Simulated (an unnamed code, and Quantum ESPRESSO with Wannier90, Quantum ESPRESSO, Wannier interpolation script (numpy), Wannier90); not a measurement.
## Do two codes agree on the Hall response of 1T OsCl2 monolayer?

The same cell of 1T OsCl2 monolayer goes through two programs. Which numbers are robust?

Method: PBE, plane waves, spinors with spin–orbit coupling; Wannier interpolation on the unnamed code's states, and Quantum ESPRESSO with Wannier90.

Report form: the programs' logs are mostly left out.

## (1) Starting point

The cell holds 3 atoms: 1 Os and 2 Cl. Cell: a = 3.375 Å, b = 3.375 Å, c = 15.840 Å, α = 90.0°, β = 90.0°, γ = 120.0°. own sheet built from covalent radii, 13 A of vacuum; start for a relaxation. Vacuum lies along c.

As a file:

```cif
data_structure
_symmetry_space_group_name_H-M 'P 1'
_symmetry_Int_Tables_number 1
_cell_length_a 3.3751
_cell_length_b 3.3751
_cell_length_c 15.8400
_cell_angle_alpha 90.000
_cell_angle_beta 90.000
_cell_angle_gamma 120.000
_cell_volume 156.27
loop_
_atom_site_label
_atom_site_type_symbol
_atom_site_fract_x
_atom_site_fract_y
_atom_site_fract_z
_atom_site_occupancy
Os1 Os 0.00000 0.00000 0.50000 1
Cl2 Cl 0.33333 0.66667 0.58961 1
Cl3 Cl 0.66667 0.33333 0.41039 1
```

 

## (2) Coarse relaxation

The built sheet is only a guess, so atoms and in-plane cell are relaxed first, cheaply: no spin–orbit coupling and a coarse mesh. The height of the cell is held.

input.yaml reads:

```yaml
crystal:
  lattice:
    - [3.37512, 0.0, 0.0]
    - [-1.68756, 2.92294, 0.0]
    - [0.0, 0.0, 15.84]
  atoms:
    - { symbol: Os, position: [0.0, 0.0, 0.5], spin: 2.0 }
    - { symbol: Cl, position: [0.33333333, 0.66666667, 0.58961115] }
    - { symbol: Cl, position: [0.66666667, 0.33333333, 0.41038885] }
magnetization:
  spin_polarized: true
kpoints:
  mp_grid: { grid: [6, 6, 1] }
scf:
  occupations: { method: fermi_dirac, width: 0.05 }
  max_iter: 100
hamiltonian:
  xc: pbe
relax:
  adjacent_minimum: "off"
  f_tol: 0.05
  max_steps: 40
  cell: { fix: [c, alpha, beta] }
```

The run is started by

```
> dft run input.yaml --threads 4 --pin off --max-ram 10240MiB --backend cpu --events-out ev --progress --plain --runs-dir out
```

Run time: 6.7 s. Hardware: 4 threads of Arm Neoverse V1, shared host; peak memory 0.45 GiB; 24 s of CPU time.

Relaxation path:

```csv
step,energy less that of the first step (eV),largest force component (eV/Å),pressure (GPa),volume (Å³)
1,0.0000,0.7627,1.52,156.27
2,-0.4249,0.4540,0.55,171.79
3,-0.4968,0.3926,0.11,187.07
4,-0.5209,0.0558,-0.08,182.72
5,-0.5212,0.0054,-0.02,182.91
6*,-0.5244,0.0050,0.02,182.91
```

Relaxation steps marked * repeat the geometry before them on a plane-wave basis chosen anew for their cell, so energy and pressure can jump there.

The run keeps the 12 symmetry operations that it works with, so distortions that break them were not tested.

```csv
cell as run,before,after,change
a (Å),3.375,3.652,+8.2 %
b (Å),3.375,3.652,+8.2 %
```

The atoms that moved most (Å, along periodic axes as changes of fractional coordinates times the final cell, across vacuum about the mean position):

```csv
atom,dx,dy,dz,length
Cl3,0.000,0.000,0.255,0.255
Cl2,0.000,0.000,-0.255,0.255
```

The relaxed structure:

```cif
data_structure
_symmetry_space_group_name_H-M 'P 1'
_symmetry_Int_Tables_number 1
_cell_length_a 3.6516
_cell_length_b 3.6516
_cell_length_c 15.8400
_cell_angle_alpha 90.000
_cell_angle_beta 90.000
_cell_angle_gamma 120.000
_cell_volume 182.91
loop_
_atom_site_label
_atom_site_type_symbol
_atom_site_fract_x
_atom_site_fract_y
_atom_site_fract_z
_atom_site_occupancy
Os1 Os 0.00000 0.00000 0.50000 1
Cl2 Cl 0.33333 0.66667 0.57353 1
Cl3 Cl 0.66667 0.33333 0.42647 1
```

## (3) Relaxation

A finer mesh and a tighter force limit carry the relaxation on; a new start also renews the basis for the changed cell.

input.yaml, the sections that differ from step 2:

```yaml
crystal:
  lattice:
    - [3.6515644682, 0.0, 0.0]
    - [-1.8257822341, 3.162347593, 0.0]
    - [0.0, 0.0, 15.84]
  atoms:
    - { symbol: Os, position: [0.0, 0.0, 0.5], spin: 2.0 }
    - { symbol: Cl, position: [0.3333333333, 0.6666666667, 0.5735253881] }
    - { symbol: Cl, position: [0.6666666667, 0.3333333333, 0.4264746119] }
kpoints:
  mp_grid: { grid: [8, 8, 1] }
relax:
  adjacent_minimum: "off"
  f_tol: 0.01
  max_steps: 60
  cell: { fix: [c, alpha, beta] }
# magnetization, scf, hamiltonian: as in step 2
```

Elapsed: 3 s, on 4 threads; peak memory 0.47 GiB.

Little changed from the start: no atom moved by 0.005 Å and no cell edge by 0.1 %.

The relaxations use PAW potentials, the runs below norm-conserving ones.

## (4) Self-consistent run, the unnamed code

Anomalous and spin Hall currents need spin–orbit coupling here, so the states are spinors from the start. The run fixes the density and the energy scale for the windows of the Wannier step. With the coupling on, the direction of the moments lowers the symmetry and decides which components may be finite. A path through the zone is solved too, as a test for the model.

Starting order: parallel moments, majority spin along (0.00, 0.00, 1.00).

input.yaml reads:

```yaml
crystal:
  lattice:
    - [3.6515644682, 0.0, 0.0]
    - [-1.8257822341, 3.162347593, 0.0]
    - [0.0, 0.0, 15.84]
  atoms:
    - { symbol: Os, position: [0.0, 0.0, 0.5], spin: 2.0, spin_axis: [0.0, 0.0, 1.0] }
    - { symbol: Cl, position: [0.3333333333, 0.6666666667, 0.5735253881] }
    - { symbol: Cl, position: [0.6666666667, 0.3333333333, 0.4264746119] }
kpoints:
  mp_grid: { grid: [7, 7, 1] }
  band_path:
    path:
      - [0.0, 0.0, 0.0]
      - [0.5, 0.0, 0.0]
      - [0.3333333333, 0.3333333333, 0.0]
      - [0.0, 0.0, 0.0]
    npoints: 15
scf:
  occupations: { method: fermi_dirac, width: 0.05 }
  n_extra_bands: 8
  max_iter: 120
hamiltonian:
  xc: pbe
  pseudopotentials: { kind: nc_fr }
magnetization:
  noncollinear: true
  spin_orbit: true
basis:
  ecutwfc: 810.0
output:
  write_bands: true
  eigenvalues: true
checkpoint:
  write: ck
```

Elapsed: 59 s, on 4 threads; peak memory 1.6 GiB.

Read from the output:

* Fermi energy: 0.9792 eV
* gap, the smaller of mesh and path: 1.32 eV
* magnetization: 0 μB

The moments are lost.

The cutoff lies under the one recommended for these potentials, to save time; total energies need not be converged at it.

## (5) Topological invariants

The run restarts from the converged density, follows the filled states over planes of the zone, and reads parities where the symmetry of the state allows it.

input.yaml, the sections that differ from step 4:

```yaml
kpoints:
  mp_grid: { grid: [7, 7, 1] }
checkpoint:
  read: ck
output:
  topological_invariants: true
# crystal, scf, hamiltonian, magnetization, basis: as in step 4
```

It took 34 s on 4 threads; peak memory 1.5 GiB.

Planes of the zone:

```csv
normal,place,result
b3,centre,Chern number 0
```

All planes carry Chern number 0, so the filled bands give no quantised Hall current.

## (6) Overlaps and projections

The dense sums are done on a tight-binding model made from this coarse mesh. The frozen window covers the Fermi energy, where the model has to be best; the outer window reaches high to give the trial orbitals states to project on.

Trial orbitals: Os 6s, Os 5d, Cl 3s and Cl 3p (28 spinor functions). The windows are counted from 0.95 eV, midway between the highest filled and the lowest empty state of the run before: outer to 10.0 eV above it, frozen to 2.0 eV.

Edit input.yaml of step 5 so:

```diff
@@ -25,3 +25,12 @@
   read: ck
+  post_process_only: true
 output:
-  topological_invariants: true
+  wannier:
+    kmesh: [4, 4, 1]
+    projections:
+      - { species: Os, l: s, shell: 6 }
+      - { species: Os, l: d, shell: 5 }
+      - { species: Cl, l: s, shell: 3 }
+      - { species: Cl, l: p, shell: 3 }
+    seedname: w
+    disentanglement: { window: [-18.1, 10.95], frozen_window: [-18.1, 2.99] }
```

It took 39 s on 4 threads; peak memory 1.3 GiB.

The run warns that some states missed the solver's threshold; the test on the path below shows whether that reached the model.

The run wrote the overlaps, projections and energies for the next step.

## (7) Interpolation on dense meshes

Now the model is summed over the zone. Several meshes show the convergence; the finer ones use the symmetry of the state to skip equivalent points.

A script picks the subspace from the projections, lowers the spread by a short descent, and takes spin and orbital operators from the orthonormalised projections. Pairs of states closer than 0.02 eV are damped in the spin and orbital sums (the key broadening serves the optics alone). Meshes are rounded to multiples of the Wannier mesh, and the results are averaged over the point group, which imposes its zeros and equalities. The tops of the windows are set anew from the energies on the Wannier mesh. The cell holds 15.8 Å along the normal, vacuum included. Logs give S/cm of that cell; tables and results give the sheet's conductance, and components with a current or field along the normal have no meaning. The axis is that of the majority spin, which the programs print as a positive magnetization.

berry.in reads:

```
seed = w
model = projections
fermi_energy = 0.95324
temperature = 100
threads = 4
meshes = 52 52 1  112 112 1  164 164 1
reduce_mesh = true
outer_window = -18.1 10.69
frozen_window = -18.1 3.24
subspace_iterations = 15
spread_steps = 150
start = atomic
broadening = 0.05
bands_file = bands.tsv
path = 0 0 0  0.5 -0 0  0.33333333 0.33333333 0  0 0 0
check_window = 2.16
```

The run is started by

```
> python berry.py berry.in
```

Wall time 5.7 s (4 threads); peak memory 0.1 GiB.

The model follows the run's bands within 2.16 eV of the Fermi energy to 17 meV r.m.s. and 95 meV at worst, inside the 50 and 400 meV that were set as limits.

On the meshes from coarse to fine the spin Hall component z:xy at 100 K reads -0.047, -0.047 and -0.047 (hbar/e) e²/h. The value is small.

T = 100 K, mesh [164, 164, 1]. Spin Hall conductivity, z:xy against shift of the Fermi energy, zero at the neutral filling:

```csv
shift of the Fermi energy (eV),"spin Hall conductivity, z:xy ((hbar/e) e²/h)"
-1.50,-0.283
-1.40,-0.687
-1.35,-0.695
-1.25,-0.684
-1.20,-0.684
-1.10,-0.683
-1.00,-0.642
-0.95,-0.583
-0.85,-0.296
-0.75,-0.183
-0.70,-0.125
-0.60,-0.047
-0.55,-0.047
-0.45,-0.047
-0.35,-0.047
-0.30,-0.047
-0.20,-0.047
-0.10,-0.047
-0.05,-0.047
0.00,-0.047
0.05,-0.047
0.10,-0.047
0.20,-0.047
0.30,-0.047
0.35,-0.047
0.45,-0.047
0.55,-0.047
0.60,-0.047
0.70,-0.056
0.75,-0.061
0.85,0.257
0.95,0.749
1.00,0.57
1.10,-0.243
1.20,-0.162
1.25,-0.024
1.35,0.032
1.40,0
1.50,-0.062
```

## (8) Self-consistent run, Quantum ESPRESSO

The second program starts from the same cell and the same pattern of moments (typed as fractions of the valence charge, somewhat larger).

Starting order: parallel moments, majority spin along (0.00, 0.00, 1.00).

scf.in reads:

```
&control
  calculation = 'scf', prefix = 'w', outdir = './tmp', pseudo_dir = './pseudo'
/
&system
  ibrav = 0, nat = 3, ntyp = 2
  ecutwfc = 63
  occupations = 'smearing', smearing = 'fd', degauss = 0.003675
  nbnd = 39
  noncolin = .true., lspinorb = .true.
  starting_magnetization(1) = 0.188, angle1(1) = 0.0000, angle2(1) = 0.0000
/
&electrons
  conv_thr = 1e-09, mixing_beta = 0.2, mixing_mode = 'local-TF', electron_maxstep = 100
/
CELL_PARAMETERS angstrom
 3.65156447 0.00000000 0.00000000
 -1.82578223 3.16234759 0.00000000
 0.00000000 0.00000000 15.84000000
ATOMIC_SPECIES
 Os 1.0 Os.upf
 Cl 1.0 Cl.upf
ATOMIC_POSITIONS crystal
 Os 0.00000000 0.00000000 0.50000000
 Cl 0.33333333 0.66666667 0.57352539
 Cl 0.66666667 0.33333333 0.42647461
K_POINTS automatic
 7 7 1 0 0 0
```

The run is started by

```
> OMP_NUM_THREADS=1 mpirun -n 4 pw.x -nk 4 -in scf.in > scf.out
```

Numbers from this step:

| Property | Result |
| --- | --- |
| Fermi energy | 0.9792 eV |
| magnetization | 0, 0, 0 μB |
| absolute magnetization | 0 μB |

The moments are lost.

## (9) Non-self-consistent run

This interface needs every point of a uniform mesh, without symmetry, and many empty states for the outer window.

nscf.in reads:

```
&control
  calculation = 'nscf', prefix = 'w', outdir = './tmp', pseudo_dir = './pseudo', verbosity = 'low'
/
&system
  ibrav = 0, nat = 3, ntyp = 2
  ecutwfc = 63
  occupations = 'smearing', smearing = 'fd', degauss = 0.003675
  nbnd = 102
  noncolin = .true., lspinorb = .true.
  starting_magnetization(1) = 0.188, angle1(1) = 0.0000, angle2(1) = 0.0000
  nosym = .true., noinv = .true.
/
&electrons
  conv_thr = 1e-09, mixing_beta = 0.2, mixing_mode = 'local-TF', electron_maxstep = 100, diago_full_acc = .true.
/
CELL_PARAMETERS angstrom
 3.65156447 0.00000000 0.00000000
 -1.82578223 3.16234759 0.00000000
 0.00000000 0.00000000 15.84000000
ATOMIC_SPECIES
 Os 1.0 Os.upf
 Cl 1.0 Cl.upf
ATOMIC_POSITIONS crystal
 Os 0.00000000 0.00000000 0.50000000
 Cl 0.33333333 0.66666667 0.57352539
 Cl 0.66666667 0.33333333 0.42647461
K_POINTS crystal
16
 0.0000000000 0.0000000000 0.0000000000 0.06250000
 0.0000000000 0.2500000000 0.0000000000 0.06250000
 0.0000000000 0.5000000000 0.0000000000 0.06250000
 ... (the rest of the uniform mesh)
```

The run is started by

```
> OMP_NUM_THREADS=1 mpirun -n 4 pw.x -nk 4 -in nscf.in > nscf.out
```

## (10) The interface to Wannier90

Overlaps between neighbouring points give spreads and the position operator; the spin matrices serve the spin current.

pw2wan.in reads:

```
&inputpp
  outdir = './tmp', prefix = 'w', seedname = 'w'
  write_mmn = .true., write_amn = .true., write_spn = .true., spn_formatted = .true.
/
```

The run is started by

```
> OMP_NUM_THREADS=1 mpirun -n 4 pw2wannier90.x -in pw2wan.in > pw2wannier90.out
```

## (11) Wannier90

The subspace is chosen for smoothness across the zone with the frozen states kept; with no localisation steps the functions are the projections of the trial orbitals on that subspace.

w.win reads:

```
num_wann = 28
num_bands = 94
exclude_bands = 1-8
dis_win_max = 18.93
dis_froz_max = 3.23
dis_num_iter = 40
dis_conv_tol = 1e-7
dis_mix_ratio = 0.8
num_iter = 0
conv_tol = 1e-6
conv_window = 4
num_print_cycles = 50
guiding_centres = true
spinors = true
spn_formatted = true
write_u_matrices = true
begin projections
f=0.000000,0.000000,0.500000:s;d
f=0.333333,0.666667,0.573525:s;p
f=0.666667,0.333333,0.426475:s;p
end projections
begin unit_cell_cart
ang
 3.65156447 0.00000000 0.00000000
 -1.82578223 3.16234759 0.00000000
 0.00000000 0.00000000 15.84000000
end unit_cell_cart
begin atoms_frac
Os 0.00000000 0.00000000 0.50000000
Cl 0.33333333 0.66666667 0.57352539
Cl 0.66666667 0.33333333 0.42647461
end atoms_frac
mp_grid = 4 4 1
begin kpoints
 0.0000000000 0.0000000000 0.0000000000
 0.0000000000 0.2500000000 0.0000000000
 0.0000000000 0.5000000000 0.0000000000
 ... (the rest of the uniform mesh)
end kpoints
```

The run is started by

```
> OMP_NUM_THREADS=1 mpirun -n 4 wannier90.x w > wannier90.out
```

Read from the output:

```yaml
gauge_invariant_spread: 28.64 Å²
diagonal_spread: 0.007282 Å²
off_diagonal_spread: 7.487 Å²
total_spread: 36.14 Å²
```

Interpolated by postw90 (geninterp) along a path through the zone, the model misses the run's bands near the Fermi energy by 18 meV r.m.s. (99 meV at most).

## (12) Sums over the zone

The same sums are made on Wannier90's model.

A script takes Wannier90's subspace and gauge as they are, with no iterations of its own, and reads the exact spin matrices. Pairs of states closer than 0.02 eV are damped in the spin and orbital sums (the key broadening serves the optics alone). Meshes are rounded to multiples of the Wannier mesh, and the results are averaged over the point group, which imposes its zeros and equalities. The cell holds 15.8 Å along the normal, vacuum included. Logs give S/cm of that cell; tables and results give the sheet's conductance, and components with a current or field along the normal have no meaning. The axis is that of the majority spin, which the programs print as a positive magnetization.

berry.in reads:

```
seed = w
model = wannier90
reduce_mesh = true
fermi_energy = 0.97370
temperature = 100
threads = 4
meshes = 52 52 1  112 112 1  164 164 1
outer_window = -18.15 18.93
frozen_window = -18.15 3.23
broadening = 0.1
```

The run is started by

```
> python berry.py berry.in
```

Elapsed: 3.9 s, on 4 threads; peak memory 0.14 GiB; 12 s of CPU time.

The model follows the run's bands within 2.21 eV of the Fermi energy to 18 meV r.m.s. and 99 meV at worst, inside the 50 and 400 meV that were set as limits.

On the meshes from coarse to fine the spin Hall component z:xy at 100 K reads -0.049, -0.049 and -0.049 (hbar/e) e²/h. The value is small.

## (13) The two chains compared

Potentials: norm-conserving in the unnamed code, norm-conserving in Quantum ESPRESSO (the same PseudoDojo files). Cutoffs 810 and 857.2 eV, self-consistent meshes 7×7×1 and 7×7×1, smearing 0.05 and 0.05 eV.

```csv
quantity,unnamed code,Quantum ESPRESSO
spin Hall conductivity ((hbar/e) e²/h),-0.047,-0.049
"miss along the path near the Fermi energy, r.m.s. (eV)",0.01741,0.0182
```

The runs together. The spin Hall conductivity by shift of the Fermi energy, zero at the neutral filling; values in (hbar/e) e²/h:

```csv
shift of the Fermi energy (eV),unnamed code,Quantum ESPRESSO
-1.50,-0.283,-0.473
-1.35,-0.695,-0.691
-1.20,-0.684,-0.683
-1.05,-0.675,-0.663
-0.95,-0.583,-0.535
-0.80,-0.232,-0.209
-0.65,-0.054,-0.049
-0.50,-0.047,-0.049
-0.35,-0.047,-0.049
-0.20,-0.047,-0.049
-0.05,-0.047,-0.049
0.00,-0.047,-0.049
0.05,-0.047,-0.049
0.20,-0.047,-0.049
0.35,-0.047,-0.049
0.50,-0.047,-0.049
0.65,-0.047,-0.051
0.80,-0.002,0.089
0.95,0.749,0.729
1.05,-0.031,-0.211
1.20,-0.162,-0.175
1.35,0.032,-0.008
1.50,-0.062,-0.081
```

## (14) Summary of results

| Item | Value |
| --- | --- |
| spin Hall conductivity, the unnamed code | -0.047 (hbar/e) e²/h |
| spin Hall conductivity, Quantum ESPRESSO | -0.049 (hbar/e) e²/h |
| direct gap between filled and empty bands | open |
| Chern numbers of the planes | 0 |

At the Fermi energy the spin Hall values are small in both programs, -0.047 and -0.049. All planes carry Chern number 0, so the filled bands give no quantised Hall current. Both models are summed by one script on like meshes, so this tests the states and the Wannier functions, not the sum. The spin operators differ too: projected for the unnamed code, exact for Quantum ESPRESSO. Only the intrinsic part is computed; wherever there are carriers, scattering adds side-jump and skew parts of either sign. The typed moments were lost or fell under 0.15 μB, so the values are those of a state taken as non-magnetic.

[Logs and program files are shortened in this print: banners, set-up blocks, solver, clock and traceback lines can be left out without a mark of their own.]

[Logs are printed without paths, hosts, clocks, repeated set-up lines and the standing remarks that a program may print on its own settings, such as how far it seeks lower states.]

[Hosts, paths, dates, database ids (printed as entryN), source tags and the programs' standing remarks are cut or masked in the printed files.]

[Where a cell is said to come from a database of computed structures, the database is the Materials Project.]

[Lattice constants of own cells that a recipe calls measured were typed without a cited source.]

[This study's Quantum ESPRESSO runs used version 7.5.]
